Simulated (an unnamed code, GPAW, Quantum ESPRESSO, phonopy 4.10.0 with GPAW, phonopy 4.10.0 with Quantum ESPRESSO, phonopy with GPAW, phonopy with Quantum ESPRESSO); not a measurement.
## BaBe3 (Pm-3m): frozen phonons in the unit cell

Aim: the zone-centre modes of BaBe3 (Pm-3m) from the forces on displaced atoms, in more than one program.

Main program and level: Quantum ESPRESSO 7.5; DFT LDA, plane waves, GBRV ultrasoft pseudopotentials (first level).

Report form: the programs' logs are mostly left out.

The structure was built from a prototype and need not be the compound's stable phase.

## 1. Set-up

Symmetry: Pm-3m, No. 221, cubic system. The conventional cell has a = 4.371 Å, b = 4.371 Å, c = 4.371 Å, α = 90.00°, β = 90.00°, γ = 90.00°. Ba has 12 Be at 3.09 Å nearest. Nearest to Be lie 4 Ba at 3.09 Å and 8 Be at 3.09 Å. Farther neighbours are not listed.

## 2. A first look

A cheap run with smearing and empty bands tells whether the crystal has a gap, which sets the smearing width and the k meshes later on.

This step: DFT LDA, scalar-relativistic, plane waves, PAW; PAW set soft_1 (unnamed code).

The input, input.yaml:

```yaml
crystal:
  lattice:
    - [4.37116126, 0.0, 0.0]
    - [0.0, 4.37116126, 0.0]
    - [0.0, 0.0, 4.37116126]
  atoms:
    - { symbol: Ba, position: [0.0, 0.0, 0.0] }
    - { symbol: Be, position: [0.0, 0.5, 0.5] }
    - { symbol: Be, position: [0.5, 0.0, 0.5] }
    - { symbol: Be, position: [0.5, 0.5, 0.0] }
kpoints:
  mp_grid: { grid: [4, 4, 4] }
hamiltonian:
  xc: lda
  pseudopotentials: { kind: paw, paw: { folder: soft_1 }, xc_functional: pbe }
scf:
  occupations: { method: gaussian, width: 0.1 }
output:
  forces: true
  stress: true
  eigenvalues: true
```

Command:

```console
$ dft run input.yaml --threads 4 --pin off --max-ram 9216MiB --backend cpu --events-out ev --progress --plain --runs-dir out
```

Elapsed: 1.1 s, on 4 threads of Intel Xeon at 2.50GHz (Skylake/Cascade Lake), shared host; peak memory 0.33 GiB.

Worked out from the results:

- pressure: -1.760 GPa
- volume per atom: 20.88 Å³
- gap on the k-mesh: 0 eV

No gap opens on this mesh, so smearing is kept; the start stands at -1.8 GPa.

## 3. Relaxing the cell, Quantum ESPRESSO LDA

A level has its own equilibrium cell, which is sought here; levels that aren't relaxed below take the first one's cell. Plane waves with GBRV ultrasoft potentials: the basis doesn't move with the atoms and converges with the cutoff.

This step: DFT LDA, plane waves, GBRV ultrasoft pseudopotentials (Quantum ESPRESSO 7.5).

The input, relax.py:

```python
import os
import numpy as np
from ase.io import read, write
from ase.calculators.espresso import Espresso, EspressoProfile
from ase.constraints import FixSymmetry
from ase.optimize import BFGS
from ase.filters import FrechetCellFilter

def calculator(label):
    return Espresso(profile=EspressoProfile(command='mpirun -n 4 pw.x -nk 4', pseudo_dir=os.path.abspath('pseudo')), directory=label,
                    pseudopotentials={'Ba': 'Ba.upf', 'Be': 'Be.upf'}, kpts=(10, 10, 10),
                    input_data=dict(ecutwfc=61.0, ecutrho=366.0, occupations='smearing', smearing='fd', degauss=0.00735, conv_thr=1e-10,
                                    mixing_beta=0.7, electron_maxstep=200, tprnfor=True, tstress=True, disk_io='none'))

atoms = read('POSCAR')
atoms.set_constraint(FixSymmetry(atoms, symprec=1e-3))
atoms.calc = calculator('relax')
opt = BFGS(FrechetCellFilter(atoms), trajectory='relax.traj')
if not opt.run(fmax=0.002, steps=80):
    raise RuntimeError('relaxation not converged')
print('cell', atoms.cell.cellpar().round(4), 'volume per atom', round(atoms.get_volume() / len(atoms), 4))
```

The input, POSCAR:

```
Ba Be
 1.0000000000000000
     4.3711612600000000    0.0000000000000000    0.0000000000000000
     0.0000000000000000    4.3711612600000000    0.0000000000000000
     0.0000000000000000    0.0000000000000000    4.3711612600000000
 Ba  Be 
   1   3
Direct
  0.0000000000000000  0.0000000000000000  0.0000000000000000
  0.0000000000000000  0.5000000000000000  0.5000000000000000
  0.5000000000000000  0.0000000000000000  0.5000000000000000
  0.5000000000000000  0.5000000000000000  0.0000000000000000
```

Command:

```console
$ python relax.py
```

The steps of the relaxation:

| step | energy less that of the first step (eV) | volume (Å³) |
| --- | --- | --- |
| 1 | 0.0000 | 83.52 |
| 2 | -0.0014 | 83.36 |
| 3 | -0.0164 | 79.74 |
| 4 | -0.0164 | 79.84 |

| conventional cell, symmetrised | before | after | change |
| --- | --- | --- | --- |
| a (Å) | 4.371 | 4.306 | -1.5 % |
| b (Å) | 4.371 | 4.306 | -1.5 % |
| c (Å) | 4.371 | 4.306 | -1.5 % |
| volume (Å³/atom) | 20.88 | 19.96 | -4.4 % |

The relaxed structure:

```
Ba Be
1.0
     4.30593    0.00000    0.00000
     0.00000    4.30593    0.00000
     0.00000    0.00000    4.30593
Ba Be
1 3
Direct
  0.00000 0.00000 0.00000
  0.00000 0.50000 0.50000
  0.50000 0.00000 0.50000
  0.50000 0.50000 0.00000
```

Numbers from this step:

```
volume per atom : 19.96 Å³
```

The cutoff is raised for this step, since the stress converges more slowly than the forces and a low one would shrink the cell.

## 4. Displaced cells, Quantum ESPRESSO LDA (own cell)

At the zone centre all cells move alike, so single atoms of the unit cell are moved, by 0.02 Å along the few directions that symmetry leaves unlike.

The input, forces.py:

```python
import os
import numpy as np
from ase.io import read, write
from ase.calculators.espresso import Espresso, EspressoProfile
from glob import glob

def calculator(label):
    return Espresso(profile=EspressoProfile(command='mpirun -n 4 pw.x -nk 4', pseudo_dir=os.path.abspath('pseudo')), directory=label,
                    pseudopotentials={'Ba': 'Ba.upf', 'Be': 'Be.upf'}, kpts=(10, 10, 10),
                    input_data=dict(ecutwfc=45.0, ecutrho=270.0, occupations='smearing', smearing='fd', degauss=0.00735, conv_thr=1e-10,
                                    mixing_beta=0.7, electron_maxstep=200, tprnfor=True, tstress=False, disk_io='none'))

forces = []
for name in sorted(glob('POSCAR-*')):
    atoms = read(name, format='vasp')
    atoms.calc = calculator(name.replace('POSCAR', 'disp'))
    forces.append(atoms.get_forces())
    print(name, 'energy', round(atoms.get_potential_energy(), 6), 'eV  largest force', round(float(abs(forces[-1]).max()), 5), 'eV/A', flush=True)
np.save('forces.npy', np.array(forces))
```

The input, POSCAR:

```
Ba Be
 1.0000000000000000
     4.3059309000000008    0.0000000000000000    0.0000000000000000
     0.0000000000000000    4.3059309000000008    0.0000000000000000
     0.0000000000000000    0.0000000000000000    4.3059309000000008
 Ba  Be 
   1   3
Direct
  0.0000000000000000  0.0000000000000000  0.0000000000000000
  0.0000000000000000  0.5000000000000000  0.5000000000000000
  0.5000000000000000  0.0000000000000000  0.5000000000000000
  0.5000000000000000  0.5000000000000000  0.0000000000000000
```

The input, displace.py:

```python
import phonopy
from phonopy.interface.calculator import read_crystal_structure, write_supercells_with_displacements

cell, info = read_crystal_structure('POSCAR', interface_mode='vasp')
ph = phonopy.Phonopy(cell, supercell_matrix=[1, 1, 1], primitive_matrix='P')
ph.generate_displacements(distance=0.02)
write_supercells_with_displacements('vasp', ph.supercell, ph.supercells_with_displacements)
ph.save('phonopy_disp.yaml')
print(len(ph.supercells_with_displacements), 'displaced supercells of', len(ph.supercell), 'atoms')
```

Command:

```console
$ python displace.py
$ python forces.py
```

The largest force components lie between 0.043 and 0.11 eV/Å. The forces are taken at 45 Ry, well under the cutoff of the relaxation, so they carry a larger basis error.

## 5. Force constants by phonopy, Quantum ESPRESSO LDA (own cell)

Forces over shifts give the constants, symmetry fills in the rest, and the drift of the forces is removed so that the acoustic modes vanish at Γ.

The input, phonons.py:

```python
import numpy as np
import phonopy

ph = phonopy.load('phonopy_disp.yaml', produce_fc=False, is_nac=False)
f = np.load('forces.npy')
ph.forces = f - f.mean(axis=1, keepdims=True)
ph.produce_force_constants()
ph.symmetrize_force_constants()
ph.run_qpoints([[0, 0, 0]])
print('THz', np.round(ph.qpoints.frequencies[0], 3))
ph.set_irreps([0, 0, 0], degeneracy_tolerance=0.05)
ph.show_irreps()
```

Command:

```console
$ python phonons.py
```

Worked out from the results:

- highest optical zone-centre mode (no LO-TO term): 285.2 cm⁻¹
- lowest optical zone-centre mode: -341.6 cm⁻¹

No LO-TO term; unit eigenvectors of the mass-weighted matrix. The modes at Γ (shares of kinetic energy by element, %) (negative means imaginary):

| mode | frequency (cm⁻¹) | symmetry | Ba % | Be % |
| --- | --- | --- | --- | --- |
| 1 | -341.6 | T1u | 1 | 99 |
| 2 | -341.6 | T1u | 1 | 99 |
| 3 | -341.6 | T1u | 1 | 99 |
| 4 | 0.0 | T1u | 84 | 16 |
| 5 | 0.0 | T1u | 84 | 16 |
| 6 | 0.0 | T1u | 84 | 16 |
| 7 | 248.0 | T2u | 0 | 100 |
| 8 | 248.0 | T2u | 0 | 100 |
| 9 | 248.0 | T2u | 0 | 100 |
| 10 | 285.2 | T1u | 15 | 85 |
| 11 | 285.2 | T1u | 15 | 85 |
| 12 | 285.2 | T1u | 15 | 85 |

Displacements in mode 2 (-341.6 cm⁻¹), the largest set to 1:
```
Ba1  0.00 -0.03  0.02
Be2  0.00 -0.29  0.21
Be3  0.00  1.00  0.21
Be4  0.00 -0.29 -0.74
```

Displacements in mode 8 (248.0 cm⁻¹), the largest set to 1:
```
Ba1  0.00  0.00  0.00
Be2  0.00 -1.00 -0.98
Be3  0.00  0.00  0.98
Be4  0.00  1.00  0.00
```

The lowest optical mode at Γ is imaginary, 342i cm⁻¹.

## 6. Displaced cells, GPAW LDA

Plane waves don't move with the atoms and converge with the cutoff; the PAW setups add fixed atomic parts.

This step: DFT LDA, scalar-relativistic, plane waves, GPAW PAW setups (GPAW 26.7.0).

The input, forces.py:

```python
import os
import numpy as np
from ase.io import read, write
from gpaw import GPAW, PW, FermiDirac
from glob import glob
from ase.parallel import parprint, world

def calculator(label):
    return GPAW(mode=PW(650), xc='LDA', kpts={'size': (10, 10, 10), 'gamma': True}, occupations=FermiDirac(0.1),
                convergence={'forces': 1e-4, 'density': 1e-7}, maxiter=200, txt=label + '.txt')

forces = []
for name in sorted(glob('POSCAR-*')):
    atoms = read(name, format='vasp')
    atoms.calc = calculator(name.replace('POSCAR', 'disp'))
    forces.append(atoms.get_forces())
    parprint(name, 'energy', round(atoms.get_potential_energy(), 6), 'eV  largest force', round(float(abs(forces[-1]).max()), 5), 'eV/A', flush=True)
if world.rank == 0:
    np.save('forces.npy', np.array(forces))
```

POSCAR is that of step 4.

displace.py is that of step 4.

Command:

```console
$ python displace.py
$ mpirun -n 4 gpaw python forces.py
```

Numbers from this step:

```
net force left over, by displaced cell : 0, 0 eV/Å
```

The largest force components lie between 0.043 and 0.12 eV/Å.

## 7. Force constants by phonopy, GPAW LDA

phonons.py is that of step 5.

Command:

```console
$ python phonons.py
```

Worked out from the results:

```yaml
highest_optical_zone_centre_mode_no_lo_to_term: 287.7 cm⁻¹
lowest_optical_zone_centre_mode: -340.4 cm⁻¹
```

No LO-TO term; unit eigenvectors of the mass-weighted matrix. The modes at Γ (shares of kinetic energy by element, %) (negative means imaginary):

| mode | frequency (cm⁻¹) | symmetry | Ba % | Be % |
| --- | --- | --- | --- | --- |
| 1 | -340.4 | T1u | 1 | 99 |
| 2 | -340.4 | T1u | 1 | 99 |
| 3 | -340.4 | T1u | 1 | 99 |
| 4 | 0.0 | T1u | 84 | 16 |
| 5 | 0.0 | T1u | 84 | 16 |
| 6 | 0.0 | T1u | 84 | 16 |
| 7 | 250.7 | T2u | 0 | 100 |
| 8 | 250.7 | T2u | 0 | 100 |
| 9 | 250.7 | T2u | 0 | 100 |
| 10 | 287.7 | T1u | 15 | 85 |
| 11 | 287.7 | T1u | 15 | 85 |
| 12 | 287.7 | T1u | 15 | 85 |

The highest optical mode goes from 285.2 cm⁻¹ in the first level to 287.7 cm⁻¹ in the same cell.

## 8. The two compared: Quantum ESPRESSO LDA GBRV ultrasoft 45 (own cell) and GPAW LDA 650

Modes are matched by rank at each shared wavevector, so modes of unlike symmetry can be paired where their order differs.

Numbers from this step:

```yaml
root_mean_square_difference: 2.28 cm⁻¹
largest_difference: 2.75 cm⁻¹
```

Mode numbers are those of the first run; the acoustic modes at Γ are left out. Frequencies side by side, by row:

| q (reciprocal lattice) | mode | Quantum ESPRESSO LDA GBRV ultrasoft 45 (own cell) (cm⁻¹) | GPAW LDA 650 (cm⁻¹) |
| --- | --- | --- | --- |
| 0 0 0 | 1 | -341.6 | -340.4 |
| 0 0 0 | 2 | -341.6 | -340.4 |
| 0 0 0 | 3 | -341.6 | -340.4 |
| 0 0 0 | 7 | 248 | 250.7 |
| 0 0 0 | 8 | 248 | 250.7 |
| 0 0 0 | 9 | 248 | 250.7 |
| 0 0 0 | 10 | 285.2 | 287.7 |
| 0 0 0 | 11 | 285.2 | 287.7 |
| 0 0 0 | 12 | 285.2 | 287.7 |

The largest difference on the solved modes is 2.8 cm⁻¹, 0.81 % of the first level's largest frequency in size.

## 9. All levels side by side

Results are set side by side.

Optical modes at the zone centre, no LO-TO term. Levels:

| level | volume (Å³/atom) | highest (cm⁻¹) | median (cm⁻¹) | lowest optical (cm⁻¹) | imaginary modes |
| --- | --- | --- | --- | --- | --- |
| Quantum ESPRESSO LDA GBRV ultrasoft 45 (own cell) | 19.96 | 285.2 | 248 | -341.6 | 3 |
| GPAW LDA 650 | 19.96 | 287.7 | 250.7 | -340.4 | 3 |

The highest mode spans 285.2 to 287.7 cm⁻¹ over the rows.

## 10. Outcome

* space group after relaxation: Pm-3m
* highest and lowest optical mode, Quantum ESPRESSO LDA GBRV ultrasoft 45 (own cell): 285 and -342 cm⁻¹
* highest and lowest optical mode, GPAW LDA 650: 288 and -340 cm⁻¹
* highest optical zone-centre mode (no LO-TO term) (first level): 285.2 cm⁻¹

What this shows: With Quantum ESPRESSO LDA the optical modes of BaBe3 at the zone centre run from 342i to 285 cm⁻¹, so the structure is a saddle point at this level. In the first level's cell, GPAW LDA 650 misses Quantum ESPRESSO LDA GBRV ultrasoft 45 by 0.67 % of its largest frequency in size (root mean square). Imaginary modes count as negative numbers here; near zero a small change of the force constants moves a frequency far, so these shares overstate differences in soft modes and another measure could rank the levels otherwise. Where modes are paired by rank, a crossing of modes can hide larger changes than these shares show. Every level has imaginary modes at the zone centre, so this structure is a saddle point. These are harmonic frequencies at zero temperature: anharmonic shifts and linewidths and thermal expansion are left out. Spin-orbit coupling is left out, which can matter for the heavy elements here. In a metal the frequencies hang on the k mesh and the smearing, most of all near Kohn anomalies. The unnamed code's run uses PAW files made for PBE under another functional. The structure is a hypothetical one, built on a prototype. The electrons are smeared by 0.1 eV in the forces, which acts like an electron temperature; in a metal or semimetal, modes can move by several per cent with it and with the k mesh.

[Host names and launcher messages were left out of these logs when they were recorded.]

[Logs are printed without paths, hosts, clocks, repeated set-up lines and the standing remarks that a program may print on its own settings, such as how far it seeks lower states.]

[Hosts, paths, dates, database ids (printed as entryN), source tags and the programs' standing remarks are cut or masked in the printed files.]
